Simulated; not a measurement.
## The 1T-HfS2 bilayer (AA) between two gates

Aim: charge, voltage and capacitance of the 1T-HfS2 bilayer (AA) in a field-effect set-up.

Method: plane-wave DFT, PBE-D3(BJ), built-in PAW.

### Step 1. Starting point

The cell holds 6 atoms: 4 S and 2 Hf. Its edges and angles: a = 3.640 Å, b = 3.640 Å, c = 49.824 Å, α = 90.0°, β = 90.0°, γ = 120.0°. Regions: layer 1: 1T-HfS2, 3 atoms (2 S and 1 Hf); layer 2: 1T-HfS2, 3 atoms (2 S and 1 Hf). Vacuum lies along c.

### Step 2. Relaxation

The starting cell is a guess, so the in-plane lattice and the atoms are relaxed first, with the slab cut off from its images along the normal.

File input.yaml:

```yaml
crystal:
  lattice:
    - [3.64, 0.0, 0.0]
    - [-1.82, 3.1523324698, 0.0]
    - [0.0, 0.0, 49.824318383]
  atoms:
    - { symbol: S, position: [0.6666666667, 0.3333333333, 0.4054245127] }
    - { symbol: Hf, position: [0.0, 0.0, 0.437659366] }
    - { symbol: S, position: [0.3333333333, 0.6666666667, 0.4698942194] }
    - { symbol: S, position: [0.6666666667, 0.3333333333, 0.5301057806] }
    - { symbol: Hf, position: [0.0, 0.0, 0.562340634] }
    - { symbol: S, position: [0.3333333333, 0.6666666667, 0.5945754873] }
  periodic: [true, true, false]
kpoints:
  mp_grid: { grid: [12, 12, 1] }
hamiltonian:
  xc: pbe
  dispersion: d3bj
scf:
  occupations: { method: fermi_dirac, width: 0.05 }
  convergence: { dr2_threshold: 1.0e-09 }
relax:
  f_tol: 0.004
  max_steps: 90
  cell: {}
output:
  write_potential: true
  write_density: true
  volumetric_format: npy
```

Command:

```sh
> dft run input.yaml --threads 8 --pin off --max-ram 16384MiB --backend cpu --events-out ev --progress --plain --runs-dir out
```

Numbers of over 12 decimals in the logs are rounded to 6 here.

What it wrote:

```text
Warning: relax.cell: scf.convergence.dr2_threshold = 1e-9 eV is looser than the 1.59022901987e-10 eV advised for a relaxation that steers and ends on the stress (1e-10 eV for each atom of the cell: 6, times the square of relax.cell.stress_2d_tol = 0.05 N/m over 19.4 Å (the atoms' height at the walk's start and 5 Å past either face), 2.574e-2 GPa, over a crystal's default 0.05). What an SCF threshold leaves in a stress goes as its square root, and in the free energy as the threshold itself, and one threshold admits the most on a small cell: [figures from the program's tests cut] Set scf.convergence.dr2_threshold to 1.59022901987e-10 eV or tighter. [rest of the remark cut]
Engine: dft, x86_64-unknown-linux-gnu
Pseudopotentials: kind: paw
Pseudopotential: S, paw, valence charge 6, recommended cutoff 420 eV (normal), S.paw
Pseudopotential: Hf, paw, valence charge 26, recommended cutoff 420 eV (normal), Hf.paw
Functional definition: PBE
  parameter kappa = 0.804
  parameter beta = 0.066725
  exchange = pbe_x(kappa = kappa, mu = beta*pi^2/3)
  correlation = pbe_c(beta = beta)
Crystal: 6 atoms, lattice volume = 571.709 Å³
Basis set: ecut = 420 eV, 11003 PW (Γ), exchange–correlation on 50×50×720 points (8 copies of the dense FFT grid, shifted against one another)
Bands: 46, of which v1, the nominal top of the filled ones, is band 38 counted from 1 (37 counted from 0)
Symmetry: 12 space group operations
Space group: P-3m1 (ITA 164), of the structure as read, at distance tolerance 8.3e-5 Å
k-points: 19 of 144
Non-local potential: S, projectors of the file, l = 0: 2, l = 1: 2, l = 2: 2
Non-local potential: Hf, projectors of the file, l = 0: 3, l = 1: 2, l = 2: 2, l = 3: 3
PAW form: soft (Blöchl's): semilocal exchange-correlation on the pseudo side does not see the compensation charge
PAW one-centre angular grid: S, 110 points (default); XC on 64 Gauss nodes
PAW one-centre angular grid: Hf, 590 points (default); XC on 64 Gauss nodes
Initial density: superposition of atomic densities (neutral atoms: chi_scale 0, normalization atom), corrected by the library's trained network
Initial wavefunctions: pseudopotential atomic-orbital guess
Functional: x = pbe(κ = 0.804, μ = 0.219515), c = pbe(β = 0.066725)
SCF iter   1: F=—  HF=-35061.425640 eV  |F-HF|=—  |Δ(HF+E_count)|=         —  Δρ=7.61e-4  dr2=7.31e-3  ethr=1.77e-3  ⟨swp⟩=10.7  Hψ=4826  notcnv=0  defer=6
preconditioner: auto → Resta (q_TF=auto, 1.949 Å⁻¹)  ε∞=2.1  [insulator: Δε(μ)=0.763 eV  Ē_g=11.515 eV  σ=0.050 eV  W_gap=1.00  n_scr=30 (ndim 8)  ℏωp=12.0 eV  f_vac=0.743  D(μ)=0.00/eV (n_scr^D=0)  ε∞_Penn≈2.1  vacuum switching on, ρ_ref=9.6e-3 e/Å³]
SCF iter   2: F=—  HF=-35061.428254 eV  |F-HF|=—  |Δ(HF+E_count)|=   2.61e-3  Δρ=5.34e-4  dr2=8.98e-3  ethr=9.62e-6  ⟨swp⟩=4.0  Hψ=2758  notcnv=0  defer=44
SCF iter   3: F=—  HF=-35061.427733 eV  |F-HF|=—  |Δ(HF+E_count)|=   5.21e-4  Δρ=3.02e-4  dr2=1.43e-3  ethr=9.62e-6  ⟨swp⟩=2.4  Hψ=1070  notcnv=0  defer=44
SCF iter   4: F=—  HF=-35061.428044 eV  |F-HF|=—  |Δ(HF+E_count)|=   3.10e-4  Δρ=1.20e-4  dr2=9.42e-5  ethr=1.88e-6  ⟨swp⟩=2.9  Hψ=1180  notcnv=0  defer=44
SCF iter   5: F=—  HF=-35061.428352 eV  |F-HF|=—  |Δ(HF+E_count)|=   3.08e-4  Δρ=3.26e-5  dr2=1.46e-5  ethr=1.24e-7  ⟨swp⟩=3.4  Hψ=1795  notcnv=0  defer=44
SCF iter   6: F=—  HF=-35061.428360 eV  |F-HF|=—  |Δ(HF+E_count)|=   8.11e-6  Δρ=1.35e-5  dr2=9.40e-7  ethr=1.92e-8  ⟨swp⟩=3.0  Hψ=1620  notcnv=0  defer=44
SCF iter   7: F=—  HF=-35061.428414 eV  |F-HF|=—  |Δ(HF+E_count)|=   5.39e-5  Δρ=3.93e-6  dr2=7.24e-8  ethr=1.24e-9  ⟨swp⟩=2.9  Hψ=1708  notcnv=0  defer=44
SCF iter   8: F=—  HF=-35061.428414 eV  |F-HF|=—  |Δ(HF+E_count)|=   1.31e-7  Δρ=7.49e-7  dr2=3.58e-9  ethr=9.53e-11  ⟨swp⟩=2.9  Hψ=1767  notcnv=0  defer=44
SCF iter   9: F=—  HF=-35061.428414 eV  |F-HF|=—  |Δ(HF+E_count)|=   1.32e-8  Δρ=4.83e-7  dr2=1.10e-9  ethr=1.32e-12  ⟨swp⟩=11.9  Hψ=7834  notcnv=0
SCF iter  10: F=-35061.428414 eV  HF=-35061.428414 eV  |F-HF|=1.14e-9  |Δ(HF+E_count)|=   1.14e-8  Δρ=1.35e-7  dr2=1.10e-10  ethr=1.32e-12  ⟨swp⟩=10.0  Hψ=6325  notcnv=0
SCF 1 converged in 10 iterations: F = -35061.428414 eV  dr2 = 1.10e-10
  greatest PAW one-centre occupation: 0.999 electrons in one spin orbital (limit 2), on the Hf atom at site 4 (counted from 0), in its partial waves of l = 0
relax step   1: F+E_penalty+E_count = -35061.42841428 eV  Δ(F+E_penalty+E_count) = +0.000e0 eV  max|allowed force component| = 1.752e0 eV/Å  Δτ_max = 0.0000 Å  P = -8.290 N/m  Ω = 571.709 Å³  fix = [c, alpha, beta]  reactions: c -0.000 N/m  (10 SCF iters, accepted)
Crystal: 6 atoms, lattice volume = 564.605 Å³
Basis set: ecut = 420 eV, 10895 PW (Γ), exchange–correlation on 50×50×720 points (8 copies of the dense FFT grid, shifted against one another)
Initial density: handed on by an earlier stage of this run
Initial wavefunctions: those handed on with the density
iter 1 solved again at ethr=7.32e-4 eV; its pass at ethr=3.10e-3 eV (dr2=5.57e-1 eV) is discarded
SCF iter   1: F=—  HF=-35062.112862 eV  |F-HF|=—  |Δ(HF+E_count)|=         —  Δρ=5.58e-3  dr2=6.71e-1  ethr=7.32e-4  ⟨swp⟩=2.4  Hψ=5860  notcnv=0
eigensolver tolerance schedule calibrated: the retry pair's looser diagonalisation under-reported the residual by θ = 0.17 (0.27/decade); ethr = c·dr2/N_el runs at the constant in force after the calibration composes with the one it found (an armed cap, an earlier calibration), c = 1.4e-2
preconditioner: auto → Resta (q_TF=auto, 1.953 Å⁻¹)  ε∞=2.1  [insulator: Δε(μ)=1.150 eV  Ē_g=11.757 eV  σ=0.050 eV  W_gap=1.00  n_scr=30 (ndim 8)  ℏωp=12.1 eV  f_vac=0.751  D(μ)=0.00/eV (n_scr^D=0)  ε∞_Penn≈2.1  vacuum switching on, ρ_ref=1.0e-2 e/Å³]
SCF iter   2: F=—  HF=-35061.981611 eV  |F-HF|=—  |Δ(HF+E_count)|=   1.31e-1  Δρ=2.66e-3  dr2=8.48e-2  ethr=1.19e-4  ⟨swp⟩=6.3  Hψ=2956  notcnv=0
SCF iter   3: F=—  HF=-35061.961169 eV  |F-HF|=—  |Δ(HF+E_count)|=   2.04e-2  Δρ=1.08e-3  dr2=7.53e-3  ethr=1.51e-5  ⟨swp⟩=3.8  Hψ=2412  notcnv=0  defer=6
SCF iter   4: F=—  HF=-35061.960037 eV  |F-HF|=—  |Δ(HF+E_count)|=   1.13e-3  Δρ=4.22e-4  dr2=2.64e-3  ethr=1.34e-6  ⟨swp⟩=3.4  Hψ=2153  notcnv=0  defer=6
SCF iter   5: F=—  HF=-35061.959780 eV  |F-HF|=—  |Δ(HF+E_count)|=   2.57e-4  Δρ=2.05e-4  dr2=9.57e-4  ethr=4.69e-7  ⟨swp⟩=3.7  Hψ=1966  notcnv=0  defer=6
SCF iter   6: F=—  HF=-35061.959711 eV  |F-HF|=—  |Δ(HF+E_count)|=   6.92e-5  Δρ=8.79e-5  dr2=3.68e-5  ethr=1.70e-7  ⟨swp⟩=3.7  Hψ=1976  notcnv=0  defer=6
SCF iter   7: F=—  HF=-35061.959785 eV  |F-HF|=—  |Δ(HF+E_count)|=   7.45e-5  Δρ=3.07e-5  dr2=4.92e-6  ethr=6.54e-9  ⟨swp⟩=3.4  Hψ=2104  notcnv=0  defer=6
[...]
SCF iter   2: F=—  HF=-35062.044264 eV  |F-HF|=—  |Δ(HF+E_count)|=   1.56e-2  Δρ=3.14e-3  dr2=1.57e-1  ethr=3.27e-4  ⟨swp⟩=4.6  Hψ=1831  notcnv=0
SCF iter   3: F=—  HF=-35062.034071 eV  |F-HF|=—  |Δ(HF+E_count)|=   1.02e-2  Δρ=2.53e-3  dr2=6.84e-2  ethr=2.07e-4  ⟨swp⟩=4.4  Hψ=1714  notcnv=0
SCF iter   4: F=—  HF=-35062.030197 eV  |F-HF|=—  |Δ(HF+E_count)|=   3.87e-3  Δρ=1.05e-3  dr2=9.31e-3  ethr=9.00e-5  ⟨swp⟩=2.5  Hψ=1350  notcnv=0  defer=21
SCF iter   5: F=—  HF=-35062.029817 eV  |F-HF|=—  |Δ(HF+E_count)|=   3.80e-4  Δρ=3.39e-4  dr2=4.48e-4  ethr=1.22e-5  ⟨swp⟩=3.1  Hψ=1621  notcnv=0  defer=21
SCF iter   6: F=—  HF=-35062.029915 eV  |F-HF|=—  |Δ(HF+E_count)|=   9.81e-5  Δρ=9.31e-5  dr2=6.61e-5  ethr=5.90e-7  ⟨swp⟩=3.1  Hψ=1994  notcnv=0  defer=21
SCF iter   7: F=—  HF=-35062.030002 eV  |F-HF|=—  |Δ(HF+E_count)|=   8.72e-5  Δρ=2.87e-5  dr2=2.74e-6  ethr=8.70e-8  ⟨swp⟩=3.0  Hψ=2019  notcnv=0  defer=21
SCF iter   8: F=—  HF=-35062.030060 eV  |F-HF|=—  |Δ(HF+E_count)|=   5.80e-5  Δρ=2.07e-5  dr2=2.31e-6  ethr=3.61e-9  ⟨swp⟩=3.1  Hψ=1929  notcnv=0  defer=21
SCF iter   9: F=—  HF=-35062.030059 eV  |F-HF|=—  |Δ(HF+E_count)|=   7.62e-7  Δρ=5.00e-6  dr2=1.34e-7  ethr=3.04e-9  ⟨swp⟩=2.4  Hψ=1718  notcnv=0  defer=21
SCF iter  10: F=—  HF=-35062.030059 eV  |F-HF|=—  |Δ(HF+E_count)|=   4.60e-8  Δρ=6.63e-7  dr2=4.04e-9  ethr=1.76e-10  ⟨swp⟩=3.0  Hψ=2072  notcnv=0  defer=21
SCF iter  11: F=-35062.030059 eV  HF=-35062.030059 eV  |F-HF|=1.38e-10  |Δ(HF+E_count)|=   2.11e-9  Δρ=2.03e-7  dr2=8.12e-10  ethr=1.32e-12  ⟨swp⟩=12.5  Hψ=7655  notcnv=0
SCF 3 converged in 11 iterations: F = -35062.030059 eV  dr2 = 8.12e-10
relax step   3: F+E_penalty+E_count = -35062.03005907 eV  Δ(F+E_penalty+E_count) = -7.027e-2 eV  max|allowed force component| = 5.960e-2 eV/Å  Δτ_max = 0.1917 Å  P = -0.585 N/m  Ω = 564.592 Å³  energy of the carried Pulay correction = +2.101e-4 eV  fix = [c, alpha, beta]  reactions: c -0.000 N/m  (11 SCF iters, accepted)
[...]
relax step   4: F+E_penalty+E_count = -35062.02275363 eV  Δ(F+E_penalty+E_count) = +7.305e-3 eV  max|allowed force component| = 9.799e-2 eV/Å  Δτ_max = 0.1567 Å  P = +0.082 N/m  Ω = 562.532 Å³  energy of the carried Pulay correction = +2.714e-4 eV  fix = [c, alpha, beta]  (12 SCF iters, rejected (line search))
[...]
relax step   5: F+E_penalty+E_count = -35062.03392115 eV  Δ(F+E_penalty+E_count) = -3.862e-3 eV  max|allowed force component| = 1.395e-2 eV/Å  Δτ_max = 0.0471 Å  P = -0.011 N/m  Ω = 563.067 Å³  energy of the carried Pulay correction = +2.555e-4 eV  fix = [c, alpha, beta]  reactions: c -0.000 N/m  (11 SCF iters, accepted)
[...]
relax step   6: F+E_penalty+E_count = -35062.03419953 eV  Δ(F+E_penalty+E_count) = -2.784e-4 eV  max|allowed force component| = 1.433e-3 eV/Å  Δτ_max = 0.0138 Å  P = -0.007 N/m  Ω = 562.879 Å³  energy of the carried Pulay correction = +2.611e-4 eV  fix = [c, alpha, beta]  reactions: c -0.000 N/m  (9 SCF iters, accepted)
Initial wavefunctions: pseudopotential atomic-orbital guess (no wavefunctions were taken with the density)
iter 1 solved again at ethr=1.08e-7 eV; its pass at ethr=3.10e-3 eV (dr2=8.22e-5 eV) is discarded
SCF iter   1: F=—  HF=-35062.033964 eV  |F-HF|=—  |Δ(HF+E_count)|=         —  Δρ=6.83e-6  dr2=4.26e-8  ethr=1.08e-7  ⟨swp⟩=6.6  Hψ=9805  notcnv=0
SCF iter   2: F=—  HF=-35062.033918 eV  |F-HF|=—  |Δ(HF+E_count)|=   4.65e-5  Δρ=4.37e-6  dr2=4.51e-8  ethr=5.61e-11  ⟨swp⟩=5.0  Hψ=3392  notcnv=0
SCF iter   3: F=—  HF=-35062.033918 eV  |F-HF|=—  |Δ(HF+E_count)|=   1.15e-9  Δρ=2.16e-6  dr2=7.24e-9  ethr=5.61e-11  ⟨swp⟩=2.1  Hψ=1554  notcnv=0
SCF iter   4: F=—  HF=-35062.033918 eV  |F-HF|=—  |Δ(HF+E_count)|=   7.03e-9  Δρ=9.06e-7  dr2=4.36e-9  ethr=9.52e-12  ⟨swp⟩=3.1  Hψ=1905  notcnv=0
SCF iter   5: F=-35062.033918 eV  HF=-35062.033918 eV  |F-HF|=1.02e-10  |Δ(HF+E_count)|=  7.13e-10  Δρ=2.71e-7  dr2=1.88e-10  ethr=1.32e-12  ⟨swp⟩=15.3  Hψ=8315  notcnv=0
SCF 7 converged in 5 iterations: F = -35062.033918 eV  dr2 = 1.88e-10
relax step   7: F+E_penalty+E_count = -35062.03391787 eV  Δ(F+E_penalty+E_count) = +2.817e-4 eV  max|allowed force component| = 1.439e-3 eV/Å  Δτ_max = 0.0000 Å  P = -0.005 N/m  Ω = 562.879 Å³  fix = [c, alpha, beta]  reactions: c -0.000 N/m  stress off target by 4.60e-3 N/m on what of the cell is left free  SCF on the basis re-selected at this cell (its energy is not comparable with the rows above)  (5 SCF iters)
basis re-selected at this cell: Δ(F+E_penalty+E_count) = +2.817e-4 eV, ΔP = +0.002 N/m vs the last step (what re-selecting the basis moved, of the pressure what is left beyond the Pulay correction that the steps carried, after the strain that the cell walked since its last selection, with what the two solves' SCF thresholds leave and, on support functions, any second-order correction that the steps lacked; it is no m [...]
SCF converged after 5 iterations
Free energy (F): -35062.033918 eV
Harris-Foulkes:  -35062.033918 eV  (|F-HF|=1.02e-10)
Internal energy: -35062.033917 eV  (E = F + TS)
E sigma→0 (E₀):  -35062.033917 eV
Entropy (-TS):   -0.000001 eV (-0.000 meV/atom)
Fermi energy:    -5.774204 eV
--- Per-component energies (eV) ---
  E_band       = -1579.634461
  E_kinetic    = 1269.161934
  E_local      = -429405.375999  (includes V_loc(G=0)·N_el)
  E_nonlocal   = -2373.633027
  E_hartree    = 213490.932016
  E_xc         = -988.336452
  E_vxc        = -881.747601  (∫ρ·V_xc dr)
  E_paw        = -16254.931113  (= ΣΔE_a)
  E_vpaw       = 2830.097179  (= ΣTr[D̂ρ^β])
  E_aug_tail   = 0.000004  (compensation charges beyond the density's cutoff)
  E_ewald      = 199201.835621
  E_disp       = -1.686900  (pairwise vdW)
  E_smearing   = -0.000001  (= −TS)
  E_closure    = 0.000000  (closes the sum)
  Σ components = -35062.033918   (vs F -35062.033918, Δ=0.00e0)
--- Forces (eV/Å), atoms counted from 1 ---
  atom   1  S     -0.00000000     0.00000000     0.00124929
  atom   2  Hf     0.00000000    -0.00000000     0.00143869
  atom   3  S      0.00000000    -0.00000000     0.00015442
  atom   4  S      0.00000000     0.00000000    -0.00015442
  atom   5  Hf     0.00000000     0.00000000    -0.00143869
  atom   6  S     -0.00000000    -0.00000000    -0.00124929
  max |Σ_I F_I| component: 1.85e-17 eV/Å
--- 2D stress c σ (N/m, compression-positive) ---
       -0.004597       0.000000       0.000000
       -0.000000      -0.004597       0.000000
        0.000000       0.000000      -0.000000
  P = ½ c Tr σ = -0.0046 N/m
--- Band table (eV; the first three rows and the last of 19) ---
  k-point 0: bands = [... 34 lower, -6.3996, -6.3996, -6.3150, -6.3150, -4.2986, -4.2986, -4.2716, -4.2716, ... 4 higher]
  k-point 1: bands = [... 34 lower, -6.8307, -6.6099, -6.5919, -6.5109, -4.2790, -4.2462, -4.0442, -4.0163, ... 4 higher]
  k-point 2: bands = [... 34 lower, -7.0883, -7.0023, -6.8881, -6.5596, -4.4423, -4.4214, -3.5123, -3.5016, ... 4 higher]
  k-point 18: bands = [... 34 lower, -8.3510, -8.1599, -8.1599, -8.0281, -3.5676, -3.4602, -2.8458, -2.8458, ... 4 higher]
  the weakly bound empty levels are not read free of the cell's end (no_gap_told)
--- Relaxed structure (6 steps of the walk, 5 accepted, 1 SCFs on fresh bases) ---
  F+E_penalty+E_count = -35062.03391787 eV   max|allowed force component| = 1.439e-3 eV/Å   (the final SCF, on the basis selected at the relaxed cell)
  cell:  # Å, volume = 562.8794 Å³
    - [3.611783, 0, 0]
    - [-1.805892, 3.127896, 0]
    - [0, 0, 49.824318383]
  atoms:
    - { symbol: S, position: [0.666667, 0.333333, 0.412599] }
    - { symbol: Hf, position: [-4.258478641582886e-18, 0, 0.441863] }
    - { symbol: S, position: [0.333333, 0.666667, 0.471064] }
    - { symbol: S, position: [0.666667, 0.333333, 0.528936] }
    - { symbol: Hf, position: [4.2584786415828885e-18, 0, 0.558137] }
    - { symbol: S, position: [0.333333, 0.666667, 0.587401] }
```

Elapsed: 70 s, on 8 threads of Intel Xeon at 2.70GHz, shared host; peak memory 1.8 GiB; 8.1 min of CPU time.

Step by step:

| step | energy less that of the first step (eV) | largest force component (eV/Å) | volume (Å³) |
| --- | --- | --- | --- |
| 1 | 0.0000 | 1.7522 | 571.71 |
| 2 | -0.5314 | 0.5714 | 564.60 |
| 3 | -0.6016 | 0.0596 | 564.59 |
| 4 | -0.5943 | 0.0980 | 562.53 |
| 5 | -0.6055 | 0.0140 | 563.07 |
| 6 | -0.6058 | 0.0014 | 562.88 |
| 7* | -0.6055 | 0.0014 | 562.88 |

Relaxation steps marked * repeat the geometry before them on a plane-wave basis chosen anew for their cell, so energy and pressure can jump there. Relaxation step 4 was tried and not accepted.

The run keeps the 12 symmetry operations that it works with, so distortions that break them were not tested.

| cell as run | before | after | change |
| --- | --- | --- | --- |
| a (Å) | 3.640 | 3.612 | -0.8 % |
| b (Å) | 3.640 | 3.612 | -0.8 % |

The atoms that moved most (Å, along periodic axes as changes of fractional coordinates times the final cell, across vacuum about the mean position):

| atom | dx | dy | dz | length |
| --- | --- | --- | --- | --- |
| S1 | 0.000 | 0.000 | 0.357 | 0.357 |
| S6 | 0.000 | 0.000 | -0.357 | 0.357 |
| Hf2 | 0.000 | 0.000 | 0.209 | 0.209 |
| Hf5 | 0.000 | 0.000 | -0.209 | 0.209 |
| S4 | 0.000 | 0.000 | -0.058 | 0.058 |
| S3 | 0.000 | 0.000 | 0.058 | 0.058 |

Final coordinates:

```cif
data_structure
_symmetry_space_group_name_H-M 'P 1'
_symmetry_Int_Tables_number 1
_cell_length_a 3.6118
_cell_length_b 3.6118
_cell_length_c 49.8243
_cell_angle_alpha 90.000
_cell_angle_beta 90.000
_cell_angle_gamma 120.000
_cell_volume 562.88
loop_
_atom_site_label
_atom_site_type_symbol
_atom_site_fract_x
_atom_site_fract_y
_atom_site_fract_z
_atom_site_occupancy
S1 S 0.66667 0.33333 0.41260 1
Hf2 Hf 0.00000 0.00000 0.44186 1
S3 S 0.33333 0.66667 0.47106 1
S4 S 0.66667 0.33333 0.52894 1
Hf5 Hf 0.00000 0.00000 0.55814 1
S6 S 0.33333 0.66667 0.58740 1
```

The lattice constant a goes from 3.640 to 3.612 Å.

(Part 1 of 3 ends here.)

[Logs are printed without paths, hosts, clocks, repeated set-up lines and the standing remarks that a program may print on its own settings, such as how far it seeks lower states.]

[Hosts, paths, dates, database ids (printed as entryN), source tags and the programs' standing remarks are cut or masked in the printed files.]

[Maps of the electrostatic potential energy from the program leave out the sawtooth potential of an applied field or a dipole correction, so their vacuum need not be flat; planar profiles and work functions include it.]
